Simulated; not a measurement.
# Simulated STM of Co monolayer on Ir(100), started ferromagnetic, part 3 of 4

Aim: Tersoff-Hamann images and vacuum spectra of Co monolayer on Ir(100), started ferromagnetic.

Plane-wave DFT, PBE, built-in PAW (the session's first sound run).

So far, work function, upper face (eV): step 2 (relaxing the slab) 4.38.

### 3. Band densities for the images (continued)

Level of this step: plane-wave DFT, PBE, built-in PAW; Tersoff-Hamann images.

Table of spin polarisation of the vacuum states at 4 A by energy, zero at the Fermi level:

```
energy (eV)  mean over the cell  over the first top atom  over the second top atom  over Co (atom 9)  over Ir (atom 7)
      -1.90               0.873                    0.884                     0.883             0.884             0.863
      -1.70               0.579                    0.566                     0.566             0.566             0.592
      -1.50               0.785                    0.793                     0.793             0.793             0.779
      -1.30               0.827                    0.837                     0.837             0.837             0.818
      -1.10              -0.266                   -0.201                    -0.202            -0.201            -0.326
      -0.90               0.259                    0.407                     0.405             0.407             0.138
      -0.70              -0.231                   -0.155                    -0.156            -0.155            -0.291
      -0.50              -0.217                   -0.165                    -0.166            -0.165            -0.255
      -0.30              -0.398                   -0.380                    -0.380            -0.380            -0.414
      -0.10              -0.841                   -0.840                    -0.840            -0.840            -0.843
      -0.05              -0.704                   -0.705                    -0.705            -0.705            -0.704
       0.05              -0.775                   -0.776                    -0.776            -0.776            -0.774
       0.10              -0.673                   -0.680                    -0.680            -0.680            -0.666
       0.30             -0.0810                   -0.102                    -0.102            -0.102           -0.0585
       0.50              -0.265                   -0.309                    -0.308            -0.309            -0.216
       0.70              0.0371                  0.00920                   0.00958           0.00920            0.0645
       0.90             0.00845                  0.00971                   0.00969           0.00971           0.00808
       1.10               0.542                    0.538                     0.538             0.538             0.547
       1.30             -0.0881                  -0.0788                   -0.0790           -0.0788           -0.0958
       1.50              -0.179                   -0.186                    -0.186            -0.186            -0.171
       1.70               0.745                    0.750                     0.750             0.750             0.740
       1.90              -0.559                   -0.556                    -0.556            -0.556            -0.561
```

States from -1 to 0 eV. Planar mean of the window's density against height over the top atom:

```
height over the top atom (Å)  planar mean of the window's density (e/Å³)
                        1.50                                      0.0116
                        1.75                                     0.00687
                        2.00                                     0.00400
                        2.25                                     0.00232
                        2.50                                     0.00134
                        2.75                                      7.7e-4
                        3.00                                      4.5e-4
                        3.25                                      2.6e-4
                        3.50                                      1.5e-4
                        3.75                                      8.4e-5
                        4.00                                      4.8e-5
                        4.25                                      2.7e-5
                        4.50                                      1.5e-5
                        4.75                                      8.7e-6
                        5.00                                      4.9e-6
                        5.25                                      2.8e-6
                        5.50                                      1.6e-6
                        5.75                                      8.8e-7
                        6.00                                      5.0e-7
                        6.25                                      2.8e-7
                        6.50                                      1.6e-7
                        6.75                                      8.9e-8
                        7.00                                      5.0e-8
```

Projected DOS per atom over height of the atomic layer and energy from the Fermi level. Layers: Ir2 Ir2 Ir2 Ir2 Co2 from below.

Ten even steps from '0' (0.15 states/eV) to '9' (2.82 states/eV), each cell a mean:
```
00000
00000
00000
00000
00000
00000
11111
45544
43336
53237
53236
63339
52327
42326
62328
62339
42336
55643
44642
33442
23341
33351
```
Columns: height of the atomic layer (Å) from 8.5 to 16.0 (not evenly spaced); rows upwards: energy from the Fermi level (eV) from -4.97 to 3.92.

Site moment by atom:

```
atom  site moment (μB)
 Ir1              0.04
 Ir2              0.04
 Ir3             -0.01
 Ir4             -0.01
 Ir5             -0.09
 Ir6             -0.09
 Ir7              0.27
 Ir8              0.27
 Co9              1.83
Co10              1.83
```

Spin density in the ca plane at fractional y = 0.000, with atoms of Ir and Co within 0.2 Å of it.

Ten even steps from '0' (0.0 e/Å³) to '9' (5.4 e/Å³), each cell a mean:
```
00000000000000000000000153000000000000000000
00000000000000000000000000000000000000000000
00000000000000000000000000000000000000000000
00000000000000000000000000000000000000000000
00000000000000000000000000000000000000000000
00000000000000000000000000000000000000000000
00000000000000000000000000000000000000000000
00000000000000000000000000000000000000000000
00000000000000000000000011000000000000000000
00000000000000000000000296100000000000000000
```
Columns run along c (16.0 Å, from fractional 0.29 to 0.94 of the cell), rows up along a (3.8 Å). Atoms in or near the plane, at fractional coordinates: Ir at (0.35, 0.00), Ir at (0.42, 0.50), Ir at (0.50, 0.00), Ir at (0.58, 0.50), Co at (0.65, 0.00).

Band density in the ca plane at fractional y = 0.000, with atoms of Ir and Co within 0.2 Å of it.

Ten steps, logarithmic in the rise over the least value, from '0' (0.00 Å⁻³) to '9' (0.41 Å⁻³), each cell a mean:
```
23445541000024443200003687421000000000000000
12344320011013332101111243210000000000000000
01112101233101111013321111100000000000000000
00000002444210000134442000000000000000000000
00000013444310000134443100000000000000000000
00000013444310000134442100000000000000000000
00111001343200000124432000000000000000000000
11233210121112221112211122110000000000000000
13444431000013443100002465321000000000000000
23555552000024443200013798521000000000000000
```
Columns run along c (16.0 Å, from fractional 0.29 to 0.94 of the cell), rows up along a (3.8 Å). Atoms in or near the plane, at fractional coordinates: Ir at (0.35, 0.00), Ir at (0.42, 0.50), Ir at (0.50, 0.00), Ir at (0.58, 0.50), Co at (0.65, 0.00).

Band density in the ca plane at fractional y = 0.000, with atoms of Ir and Co within 0.2 Å of it.

Values in units of 1e-1 Å⁻³, 6 rows by 16 columns, each cell a mean:
```
0.7 2.0 0.8 0.1 0.4 1.2 0.3 0.1 3.0 3.1 0.1 0.0 0.0 0.0 0.0 0.0
0.2 0.5 0.2 0.7 0.2 0.3 0.3 0.8 0.2 0.3 0.1 0.0 0.0 0.0 0.0 0.0
0.1 0.1 0.6 1.5 0.6 0.0 0.7 1.6 0.3 0.1 0.0 0.0 0.0 0.0 0.0 0.0
0.1 0.1 0.4 1.4 0.4 0.1 0.6 1.5 0.3 0.1 0.1 0.0 0.0 0.0 0.0 0.0
0.3 1.0 0.3 0.4 0.2 0.6 0.2 0.4 0.4 0.5 0.1 0.0 0.0 0.0 0.0 0.0
0.9 2.2 1.1 0.0 0.5 1.2 0.3 0.1 5.5 5.4 0.1 0.0 0.0 0.0 0.0 0.0
```
Columns run along c (16.0 Å, from fractional 0.29 to 0.94 of the cell), rows up along a (3.8 Å). Atoms in or near the plane, at fractional coordinates: Ir at (0.35, 0.00), Ir at (0.42, 0.50), Ir at (0.50, 0.00), Ir at (0.58, 0.50), Co at (0.65, 0.00).

By hand: a state at energy E under a flat barrier decays with κ = 0.512 √(barrier in eV) Å⁻¹. For the window at +0.1 V the mean barrier is 4.37 − (+0.05) = 4.32 eV, so κ = 1.06 Å⁻¹ for states at the zone centre; the fit gives 1.09 Å⁻¹. It is larger, as for states with momentum along the surface, which decay faster.

Over the biases and setpoints the corrugation runs from 0.0040 to 0.27 Å.

### 4. Varying the input

A run with a changed input: it repeats the earlier run that gave the images with kpoints.mp_grid.grid from [16, 16, 1] to [4, 4, 1]; its output block differs too.

File input.yaml:

```yaml
crystal:
  lattice:
    - [3.84, 0.0, 0.0]
    - [0.0, 3.84, 0.0]
    - [0.0, 0.0, 24.5574468085]
  atoms:
    - { symbol: Ir, position: [0.0, 0.0, 0.3461271877] }
    - { symbol: Ir, position: [0.5, 0.5, 0.3461271877] }
    - { symbol: Ir, position: [0.0, 0.5, 0.4243112112] }
    - { symbol: Ir, position: [0.5, 0.0, 0.4243112112] }
    - { symbol: Ir, position: [0.0, 0.0, 0.5033970057] }
    - { symbol: Ir, position: [0.5, 0.5, 0.5033970057] }
    - { symbol: Ir, position: [0.0, 0.5, 0.5838544512] }
    - { symbol: Ir, position: [0.5, 0.0, 0.5838544512] }
    - { symbol: Co, position: [0.0, 0.0, 0.6511879812], spin: 3.0 }
    - { symbol: Co, position: [0.5, 0.5, 0.6511879812], spin: 3.0 }
magnetization:
  spin_polarized: true
kpoints:
  mp_grid: { grid: [4, 4, 1] }
hamiltonian:
  xc: pbe
scf:
  occupations: { method: fermi_dirac, width: 0.05 }
  convergence: { dr2_threshold: 1.0e-09 }
  n_extra_bands: 22
efield:
  axis: 3
  dipole_correction: true
  ramp_position: 0.97
  ramp_width: 0.06
output:
  band_densities: [{ e_range: [-0.5, 0] }, { e_range: [0, 0.5] }]
  write_potential: true
  write_density: true
  volumetric_format: npy
```

Command:

```
$ dft run input.yaml --threads 4 --pin off --max-ram 6144MiB --backend cpu --events-out ev --progress --plain --runs-dir out
```

Numbers of over 12 decimals in the logs are rounded to 6 here.

The log of the run:

```text
[...]
Crystal: 10 atoms, lattice volume = 362.114 Å³
Basis set: ecut = 420 eV, 7099 PW (Γ)
Bands: 107, of which v1, the nominal top of the filled ones, is band 85 counted from 1 (84 counted from 0)
Symmetry: 16 space group operations
k-points: 6 of 16
[...]
Starting moments: Σ|m| = 6 μB on 2 of 10 sites
[...]
SCF iter   1: F=—  HF=-105729.885342 eV  |F-HF|=—  |Δ(HF+E_count)|=         —  Δρ=2.29e-2 (↑2.29e-2 ↓1.88e-2)  dr2=9.45e0  dr2_m=5.46e-1  M=5.678 μB ∫|m|=5.787 μB  β_m=1.00  ethr=3.10e-3  p=0.000 e·Å  D=2.62e-7 V/Å  ΔV_dip=-0.00 eV  dr2_dipole=2.02e-1  V_vac-E_F(+/−)=6.59/6.59 eV  ⟨swp⟩=8.2  Hψ=5804  notcnv=0  defer=21
[...]
SCF iter  18: F=-105729.435352 eV  HF=-105729.435352 eV  |F-HF|=5.53e-10  |Δ(HF+E_count)|=  1.02e-10  Δρ=1.77e-7 (↑5.22e-8 ↓1.77e-7)  dr2=4.88e-10  dr2_m=3.87e-11  M=4.715 μB ∫|m|=5.251 μB  ethr=1.00e-12  p=0.095 e·Å  D=4.74e-2 V/Å  ΔV_dip=-1.16 eV  dr2_dipole=1.85e-10  V_vac-E_F(+/−)=4.30/5.47 eV  ⟨swp⟩=12.4  Hψ=4511  notcnv=0
SCF 1 converged in 18 iterations: F = -105729.435352 eV  dr2 = 4.88e-10
[...]
SCF converged after 18 iterations
Magnetization: 4.7155 μB (87.3577 up, 82.6423 down)
Absolute magnetization: 5.2521 μB (∫|ρ↑−ρ↓|, with the PAW one-centre terms)
[...]
Per-site moments (μB) at R_I (Å): [(0.159041, 1.120057), (0.159041, 1.120057), (0.033754, 1.120057), (0.033754, 1.120057), (-0.062959, 1.120057), (-0.062959, 1.120057), (0.353427, 1.045229), (0.353427, 1.045229), (1.856908, 1.045229), (1.856908, 1.045229)]
Free energy (F): -105729.435352 eV
[...]
Internal energy: -105729.326321 eV  (E = F + TS)
E sigma→0 (E₀):  -105729.380837 eV
Entropy (-TS):   -0.109031 eV (-10.903 meV/atom)
Fermi energy:    6.170337 eV
Dipole field:    D = 0.047413 V/Å  (p = 0.094882 e·Å, saw-weighted, corrected)
Work function:   Φ+ = 4.3029 eV   Φ− = 5.4673 eV
[...]
--- Band table (eV; the first three rows and the last of 12) ---
  k-point 0 ↑: bands = [... 81 lower, 5.9151, 6.0210, 6.0210, 6.5102, 6.5354, 6.5517, 6.7494, 6.9907, ... 18 higher]
  k-point 1 ↑: bands = [... 81 lower, 5.4921, 5.5176, 5.7963, 5.8344, 5.8752, 6.0362, 6.2296, 6.3314, ... 18 higher]
  k-point 2 ↑: bands = [... 81 lower, 4.6941, 4.8103, 4.8103, 4.8451, 4.8451, 5.4732, 5.4732, 5.7339, ... 18 higher]
  k-point 5 ↓: bands = [... 81 lower, 6.2227, 6.3296, 6.3296, 6.5628, 6.5628, 6.6606, 6.6606, 7.0180, ... 18 higher]
--- Band densities, each state counted as filled ---
  window                                       electrons  max residual (eV)  cut levels
  e_range: [-0.5, 0]                 3.062500 + 2.687500             2.7e-6           0
  e_range: [0, 0.5]                  3.687500 + 4.625000             8.6e-6           0
```

Run time: 16 s. Hardware: 4 threads of Intel Xeon Platinum 8488C (Sapphire Rapids), shared host; peak memory 1.3 GiB.

```
                                                     quantity  this run  earlier run  difference
                               work function, upper face (eV)     4.303        4.366      -0.063
                               work function, lower face (eV)     5.467        5.556      -0.088
                                dipole along the normal (e·Å)   0.09488      0.09696     -0.0021
                                            total moment (μB)     4.715        4.119        0.60
                               decay constant at -0.5 V (Å⁻¹)     1.060        1.084      -0.023
               corrugation at -0.5 V, setpoint from 2.5 Å (Å)    0.1282      0.04534       0.083
corrugation at -0.5 V, setpoint from 2.5 Å, polarised tip (Å)    0.1240      0.05409       0.070
                               decay constant at +0.5 V (Å⁻¹)     1.104        1.080       0.024
               corrugation at +0.5 V, setpoint from 2.5 Å (Å)    0.2043       0.2549      -0.051
```

What moves beyond 0.01 in its unit (for the dipole 0.5 % and 5e-5 e·Å, for corrugations under 0.1 Å a tenth of their size): total moment (+0.597 μB), corrugation at -0.5 V, setpoint from 2.5 Å (+0.0828 Å), corrugation at -0.5 V, setpoint from 2.5 Å, polarised tip (+0.0699 Å), work function, lower face (-0.0885 eV) and work function, upper face (-0.063 eV), among others.

The change shows in the results, which are not taken further.

[end of part 3 of 4]

[Logs are printed without paths, hosts, clocks, repeated set-up lines and the standing remarks that a program may print on its own settings, such as how far it seeks lower states.]

[Hosts, paths, dates, database ids (printed as entryN), source tags and the programs' standing remarks are cut or masked in the printed files.]
